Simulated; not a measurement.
## Magnetic starts on CuS in the rock-salt structure

Several magnetic starts are tried on CuS in the rock-salt structure.

Program: an electronic-structure code. Level of theory: PBE with U = 5.7 eV on Cu d, ortho-atomic projectors; plane waves, U on orthogonalised atomic orbitals unless named otherwise, collinear spin, no spin–orbit coupling. Results are calculated unless marked as measured.

**1. The starting structure**

Symmetry: Fm-3m, No. 225, cubic system. The conventional cell has a = 4.916 Å, b = 4.916 Å, c = 4.916 Å, α = 90.00°, β = 90.00°, γ = 90.00°. Nearest to Cu lie 6 S at 2.46 Å. S has 6 Cu at 2.46 Å nearest. rocksalt prototype, lattice guessed from radii. Farther neighbours and most contacts between anions are not listed.

This cell was built for the study (rocksalt prototype, lattice guessed from radii), not taken from an experiment; the compound need not form in this structure.

The cell was relaxed beforehand under PBE with U = 4.8 eV on Cu d, ortho-atomic projectors, from parallel moments.

**2. A first run with parallel moments**

One run in the crystal's own cell, under PBE with U = 5.7 eV on Cu d, ortho-atomic projectors, shows which elements keep a moment. Transition or f elements with 0.3 μB or more enter the spin model; moments induced on other atoms do not.

File input.yaml:

```yaml
crystal:
  lattice:
    - [0.0, 2.457928543, 2.457928543]
    - [2.457928543, 0.0, 2.457928543]
    - [2.457928543, 2.457928543, 0.0]
  atoms:
    - { symbol: Cu, position: [0.0, 0.0, 0.0], spin: 1.0 }
    - { symbol: S, position: [0.5, 0.5, 0.5] }
magnetization:
  spin_polarized: true
kpoints:
  mp_grid: { grid: [9, 9, 9] }
hamiltonian:
  xc: pbe
  hubbard:
    sites: [{ species: Cu, l: d, u_eff: 5.7 }]
    projectors: ortho-atomic
scf:
  occupations: { method: fermi_dirac, width: 0.05 }
output:
  eigenvalues: true
```

Started as:

```bash
$ dft run input.yaml --threads 4 --pin off --max-ram 8192MiB --backend cpu --events-out ev --progress --plain --runs-dir out
```

Numbers of over 12 decimals in the logs are rounded to 6 here.

Output:

```text
Engine: dft, aarch64-unknown-linux-gnu
Pseudopotentials: kind: paw
Pseudopotential: Cu, paw, valence charge 19, recommended cutoff 420 eV (normal), Cu.paw
Pseudopotential: S, paw, valence charge 6, recommended cutoff 420 eV (normal), S.paw
Functional definition: PBE
  parameter kappa = 0.804
  parameter beta = 0.066725
  exchange = pbe_x(kappa = kappa, mu = beta*pi^2/3)
  correlation = pbe_c(beta = beta)
Crystal: 2 atoms, lattice volume = 29.699 Å³
Basis set: ecut = 420 eV, 561 PW (Γ)
Bands: 17, of which v1, the nominal top of the filled ones, is band 13 counted from 1 (12 counted from 0)
Symmetry: 48 space group operations
Space group: Fm-3m (ITA 225), of the structure as read, at distance tolerance 3.1e-5 Å
Magnetic group: BNS 225.116 (UNI 1618), of the structure as read, at distance tolerance 3.1e-5 Å
k-points: 35 of 729
Non-local potential: Cu, projectors of the file, l = 0: 3, l = 1: 2, l = 2: 3, l = 3: 1
Non-local potential: S, projectors of the file, l = 0: 2, l = 1: 2, l = 2: 2
PAW form: soft (Blöchl's): semilocal exchange-correlation on the pseudo side does not see the compensation charge
PAW one-centre angular grid: Cu, 590 points (default); XC on 64 Gauss nodes
PAW one-centre angular grid: S, 110 points (default); XC on 64 Gauss nodes
Initial density: superposition of atomic densities (chi_scale 0.1, normalization cell)
Starting moments: Σ|m| = 1 μB on 1 of 2 sites
Initial wavefunctions: pseudopotential atomic-orbital guess
Functional: x = pbe(κ = 0.804, μ = 0.219515), c = pbe(β = 0.066725)
SCF iter   1: F=—  HF=-7526.992140 eV  |F-HF|=—  |Δ(HF+E_count)|=         —  Δρ=1.22e-1 (↑1.22e-1 ↓1.99e-2)  dr2=4.46e0  dr2_m=8.46e-1  M=0.411 μB ∫|m|=0.423 μB  β_m=0.30  ethr=3.10e-3  ⟨swp⟩=4.5  Hψ=5579  notcnv=0
preconditioner: auto → Kerker (q_TF=auto, 2.651 Å⁻¹)  [metal: Δε(μ)=0.067 eV  Ē_g=11.139 eV  σ=0.050 eV  W_gap=0.31  n_scr=14 (ndim 8)  ℏωp=28.1 eV  f_vac=0.000  D(μ)=1.51/eV (n_scr^D=14)]
spin=Collinear: Kerker preconditioning applied to the charge; magnetization (m = ρ↑ − ρ↓) channel mixes plain (no charge-response kernel on spin).
SCF iter   2: F=—  HF=-7526.513508 eV  |F-HF|=—  |Δ(HF+E_count)|=   4.79e-1  Δρ=5.91e-2 (↑5.91e-2 ↓5.41e-2)  dr2=1.98e-1  dr2_m=8.37e-1  M=0.239 μB ∫|m|=0.251 μB  β_m=0.30  ethr=3.10e-3  ⟨swp⟩=2.3  Hψ=2681  notcnv=0
SCF iter   3: F=—  HF=-7526.490207 eV  |F-HF|=—  |Δ(HF+E_count)|=   2.33e-2  Δρ=5.01e-2 (↑5.01e-2 ↓3.51e-2)  dr2=1.91e-1  dr2_m=4.77e-1  M=0.207 μB ∫|m|=0.218 μB  β_m=0.30  ethr=7.90e-4  ⟨swp⟩=2.0  Hψ=2470  notcnv=0
SCF iter   4: F=—  HF=-7526.461229 eV  |F-HF|=—  |Δ(HF+E_count)|=   2.90e-2  Δρ=3.80e-2 (↑3.01e-2 ↓3.80e-2)  dr2=1.26e-2  dr2_m=3.13e-1  M=0.156 μB ∫|m|=0.166 μB  β_m=0.30  ethr=7.63e-4  ⟨swp⟩=2.1  Hψ=2010  notcnv=0
[...]
SCF iter  13: F=-7526.540231 eV  HF=-7526.540231 eV  |F-HF|=1.35e-8  |Δ(HF+E_count)|=   5.97e-7  Δρ=9.45e-6 (↑9.45e-6 ↓8.45e-6)  dr2=2.43e-8  dr2_m=1.12e-8  M=0.000 μB ∫|m|=0.000 μB  β_m=0.98  ethr=4.00e-10  ⟨swp⟩=1.4  Hψ=3274  notcnv=0
iter 14 did not close the SCF: its close was put off for a magnetic moment that had not settled (scf_convergence_deferred on its scf_iter line)
SCF iter  14: F=-7526.540231 eV  HF=-7526.540231 eV  |F-HF|=7.73e-11  |Δ(HF+E_count)|=   2.48e-8  Δρ=7.66e-7 (↑3.52e-7 ↓7.66e-7)  dr2=5.35e-11  dr2_m=7.58e-11  M=0.000 μB ∫|m|=0.000 μB  β_m=0.99  ethr=9.73e-11  ⟨swp⟩=1.0  Hψ=3214  notcnv=0
SCF iter  15: F=-7526.540231 eV  HF=-7526.540231 eV  |F-HF|=0.00e0  |Δ(HF+E_count)|=  1.17e-10  Δρ=8.24e-8 (↑8.24e-8 ↓5.31e-8)  dr2=6.38e-13  dr2_m=1.13e-12  M=-0.000 μB ∫|m|=0.000 μB  ethr=1.00e-12  ⟨swp⟩=1.0  Hψ=3053  notcnv=0
SCF 1 converged in 15 iterations: F = -7526.540231 eV  dr2 = 6.38e-13
[...]
WARN: the starting moments were not kept: the SCF closed with an absolute magnetisation of 6.5e-7 μB, where they sum to 1 μB in size (1 site). That is at most 0.1 of that sum. Measured as dr2_m measures the in/out step, that magnetisation stands 3.8e-13 eV from none, at or under the dr2_threshold of 1.0e-7 eV: it is no larger than a step whose dr2_m would equal this threshold. The system may hold no moment; this SCF  [...]
SCF converged after 15 iterations
Magnetization: -0.0000 μB (12.5000 up, 12.5000 down)
Absolute magnetization: 0.0000 μB (∫|ρ↑−ρ↓|, with the PAW one-centre terms)
Spin contamination: 0.0000 ħ² per cell (⟨S²⟩ above its minimum at these occupations)
Per-site moments (μB) at R_I (Å): [(-3.6245654275594825e-7, 1.013896), (-3.7334576858700323e-8, 1.013896)]
Free energy (F): -7526.540231 eV
Harris-Foulkes:  -7526.540231 eV  (|F-HF|=0.00e0)
Internal energy: -7526.530858 eV  (E = F + TS)
E sigma→0 (E₀):  -7526.535545 eV
Entropy (-TS):   -0.009374 eV (-4.687 meV/atom)
Fermi energy:    10.585736 eV
--- Per-component energies (eV) ---
  E_band       = -450.743421
  E_kinetic    = 406.262983
  E_local      = -5165.793670  (includes V_loc(G=0)·N_el)
  E_nonlocal   = 429.014522
  E_hartree    = 2289.913753
  E_xc         = -185.020587
  E_vxc        = -200.902259  (∫ρ·V_xc dr)
  E_hubbard    = 0.691885  (on-site DFT+U / exact-exchange correction)
  E_vhub       = -26.386010  (the Hubbard potential's part of the band-sum identity)
  E_paw        = -2271.831608  (= ΣΔE_a)
  E_vpaw       = -472.766727  (= ΣTr[D̂ρ^β])
  E_aug_tail   = 0.000286  (compensation charges beyond the density's cutoff)
  E_ewald      = -3029.768422
  E_smearing   = -0.009374  (= −TS)
  E_closure    = 0.000000  (closes the sum)
  Σ components = -7526.540231   (vs F -7526.540231, Δ=0.00e0)
--- Band table (eV; the first three rows and the last of 70) ---
  k-point 0 ↑: bands = [... 9 lower, 6.4533, 10.0693, 10.0693, 10.0693, 14.6245, 20.6786, 20.6786, 20.6786]
  k-point 1 ↑: bands = [... 9 lower, 6.3599, 9.2650, 10.2572, 10.2572, 15.4117, 19.8813, 20.6598, 20.6598]
  k-point 2 ↑: bands = [... 9 lower, 6.3983, 8.0372, 10.7002, 10.7002, 16.2675, 19.4054, 19.6278, 19.6278]
  k-point 34 ↓: bands = [... 9 lower, 7.0793, 7.7111, 7.7337, 8.7289, 15.8367, 18.8247, 19.2657, 20.6990]
Occupation matrices written to <dir>
```

The job ended after 1.1 s (4 threads of Arm Neoverse V1, shared host; peak memory 0.29 GiB).

No atom keeps a moment above 0.05 μB.

The run ends non-magnetic; no element reaches 0.3 μB.

**3. Parallel start**

The parallel start is run again with a narrower occupation width, which is kinder to small moments.

Changes to input.yaml since step 2:

```diff
@@ -18,3 +18,3 @@
 scf:
-  occupations: { method: fermi_dirac, width: 0.05 }
+  occupations: { method: fermi_dirac, width: 0.04 }
 output:
```

Output:

```text
[...]
Crystal: 2 atoms, lattice volume = 29.699 Å³
Basis set: ecut = 420 eV, 561 PW (Γ)
Bands: 17, of which v1, the nominal top of the filled ones, is band 13 counted from 1 (12 counted from 0)
[... 1 set-up line left out ...]
[...]
k-points: 35 of 729
[...]
Starting moments: Σ|m| = 1 μB on 1 of 2 sites
[...]
SCF iter   1: F=—  HF=-7526.989913 eV  |F-HF|=—  |Δ(HF+E_count)|=         —  Δρ=1.22e-1 (↑1.22e-1 ↓1.98e-2)  dr2=4.46e0  dr2_m=8.51e-1  M=0.409 μB ∫|m|=0.421 μB  β_m=0.30  ethr=3.10e-3  ⟨swp⟩=4.3  Hψ=5582  notcnv=0
[...]
SCF iter  15: F=-7526.538531 eV  HF=-7526.538531 eV  |F-HF|=2.73e-12  |Δ(HF+E_count)|=  9.09e-11  Δρ=8.93e-8 (↑8.93e-8 ↓7.48e-8)  dr2=1.50e-13  dr2_m=1.79e-12  M=-0.000 μB ∫|m|=0.000 μB  ethr=1.00e-12  ⟨swp⟩=1.0  Hψ=2895  notcnv=0
SCF 1 converged in 15 iterations: F = -7526.538531 eV  dr2 = 1.50e-13
[...]
SCF converged after 15 iterations
Magnetization: -0.0000 μB (12.5000 up, 12.5000 down)
Absolute magnetization: 0.0000 μB (∫|ρ↑−ρ↓|, with the PAW one-centre terms)
[...]
Per-site moments (μB) at R_I (Å): [(-5.331485195987891e-7, 1.013896), (-2.788338438392031e-7, 1.013896)]
Free energy (F): -7526.538531 eV
[...]
Internal energy: -7526.532389 eV  (E = F + TS)
E sigma→0 (E₀):  -7526.535460 eV
Entropy (-TS):   -0.006142 eV (-3.071 meV/atom)
Fermi energy:    10.590447 eV
[...]
--- Band table (eV; the first three rows and the last of 70) ---
  k-point 0 ↑: bands = [... 9 lower, 6.4528, 10.0694, 10.0694, 10.0694, 14.6245, 20.6786, 20.6786, 20.6786]
  k-point 1 ↑: bands = [... 9 lower, 6.3594, 9.2650, 10.2572, 10.2572, 15.4117, 19.8813, 20.6597, 20.6597]
  k-point 2 ↑: bands = [... 9 lower, 6.3978, 8.0371, 10.7001, 10.7001, 16.2675, 19.4054, 19.6278, 19.6278]
  k-point 34 ↓: bands = [... 9 lower, 7.0789, 7.7109, 7.7333, 8.7287, 15.8366, 18.8247, 19.2657, 20.6990]
Occupation matrices written to <dir>
```

The job ended after 1.1 s (4 threads; peak memory 0.29 GiB; 3.5 s of CPU time).

No atom keeps a moment above 0.05 μB.

The run ends non-magnetic.

**4. Compensated q=(0,1/2,1/2) +− start**

Some crystals lose a parallel moment but keep an opposed one, so this pattern is tried.

input.yaml, the sections that differ from step 3:

```yaml
crystal:
  lattice:
    - [0.0, 2.457928543, 2.457928543]
    - [4.915857086, 0.0, 4.915857086]
    - [4.915857086, 2.457928543, 2.457928543]
  atoms:
    - { symbol: Cu, position: [0.0, 0.0, 0.0], spin: 1.0 }
    - { symbol: Cu, position: [0.0, 0.5, 0.0], spin: -1.0 }
    - { symbol: S, position: [0.5, 0.0, 0.5] }
    - { symbol: S, position: [0.5, 0.5, 0.5] }
output:
  eigenvalues: true
  write_density: true
  write_potential: true
  elf: true
  volumetric_format: npy
# magnetization, kpoints, hamiltonian, scf: as in step 3
```

Output:

```text
[...]
Crystal: 4 atoms, lattice volume = 59.397 Å³
Basis set: ecut = 420 eV, 1149 PW (Γ)
Bands: 32, of which v1, the nominal top of the filled ones, is band 25 counted from 1 (24 counted from 0)
Symmetry: 16 space group operations
[...]
k-points: 75 of 729
[...]
Starting moments: Σ|m| = 2 μB on 2 of 4 sites
[...]
k-point 1 ↑: bands = [... 21 lower, 8.2179, 8.5737, 9.2642, 10.2546, 10.2582, 13.0403, 15.4110, 17.5762, ... 3 higher]
  k-point 2 ↑: bands = [... 21 lower, 8.0375, 9.0045, 9.5284, 10.6982, 10.7012, 14.3834, 16.2669, 18.2616, ... 3 higher]
  k-point 74 ↓: bands = [... 21 lower, 7.7114, 7.7361, 7.8183, 8.7295, 8.8073, 15.7320, 15.8367, 18.7670, ... 3 higher]
Occupation matrices written to <dir>
[key lines of the parts left out:]
SCF converged after 15 iterations
Magnetization: 0.0000 μB (25.0000 up, 25.0000 down)
Free energy (F): -15053.080058 eV
Fermi energy:    10.528279 eV
```

Wall time 4 s (4 threads); peak memory 0.54 GiB; 15 s of CPU time.

No atom keeps a moment above 0.05 μB.

The run ends non-magnetic.

**5. Compensated q=(0,0,1/2) +− start**

Some crystals lose a parallel moment but keep an opposed one, so this pattern is tried.

This run holds the same structure in another cell (b 6.952 → 3.476 Å, c 6.021 → 6.952 Å, α 30.0 → 60.0°, β 54.7 → 60.0°).

input.yaml, the sections that differ from step 4:

```yaml
crystal:
  lattice:
    - [0.0, 2.457928543, 2.457928543]
    - [2.457928543, 0.0, 2.457928543]
    - [4.915857086, 4.915857086, 0.0]
  atoms:
    - { symbol: Cu, position: [0.0, 0.0, 0.0], spin: 1.0 }
    - { symbol: Cu, position: [0.0, 0.0, 0.5], spin: -1.0 }
    - { symbol: S, position: [0.5, 0.5, 0.25] }
    - { symbol: S, position: [0.5, 0.5, 0.75] }
kpoints:
  mp_grid: { grid: [10, 10, 5] }
output:
  eigenvalues: true
# magnetization, hamiltonian, scf: as in step 4
```

Output:

```text
[...]
Crystal: 4 atoms, lattice volume = 59.397 Å³
Basis set: ecut = 420 eV, 1141 PW (Γ)
Bands: 32, of which v1, the nominal top of the filled ones, is band 25 counted from 1 (24 counted from 0)
Symmetry: 12 space group operations
[...]
k-points: 58 of 500
[...]
Starting moments: Σ|m| = 2 μB on 2 of 4 sites
[...]
k-point 1 ↑: bands = [... 21 lower, 9.3909, 10.2212, 10.2212, 11.4172, 11.4172, 15.2885, 15.5354, 17.7332, ... 3 higher]
  k-point 2 ↑: bands = [... 21 lower, 8.2440, 10.5998, 10.5998, 11.0468, 11.0468, 16.0589, 16.2012, 18.6578, ... 3 higher]
  k-point 57 ↓: bands = [... 21 lower, 7.8904, 7.9970, 8.1204, 8.8931, 10.7585, 15.4631, 16.0073, 18.3770, ... 3 higher]
Occupation matrices written to <dir>
[key lines of the parts left out:]
SCF converged after 14 iterations
Magnetization: 0.0000 μB (25.0000 up, 25.0000 down)
Free energy (F): -15053.106698 eV
Fermi energy:    10.601573 eV
```

Wall time 2.5 s (4 threads); peak memory 0.47 GiB.

No atom keeps a moment above 0.05 μB.

The run ends non-magnetic.

**6. Outcome**

| Item | Value |
| --- | --- |
| start “parallel +” | non-magnetic |
| start “compensated q=(0,1/2,1/2) +−” | non-magnetic |
| start “compensated q=(0,0,1/2) +−” | non-magnetic |

In words: CuS in the rock-salt structure keeps no moment at this level from any start that finished. In an undistorted cell degenerate orbitals stay equally filled, which can quench a moment that a distorted cell would keep. The cell was built from a prototype and relaxed; a distortion that needs a larger cell, or another structure that the compound may prefer, is not captured.

[Logs and program files are shortened in this print: banners, set-up blocks, solver, clock and traceback lines can be left out without a mark of their own.]

[Logs are printed without paths, hosts, clocks, repeated set-up lines and the standing remarks that a program may print on its own settings, such as how far it seeks lower states.]

[Hosts, paths, dates, database ids (printed as entryN), source tags and the programs' standing remarks are cut or masked in the printed files.]

[Where a cell is said to come from a database of computed structures, the database is the Materials Project.]
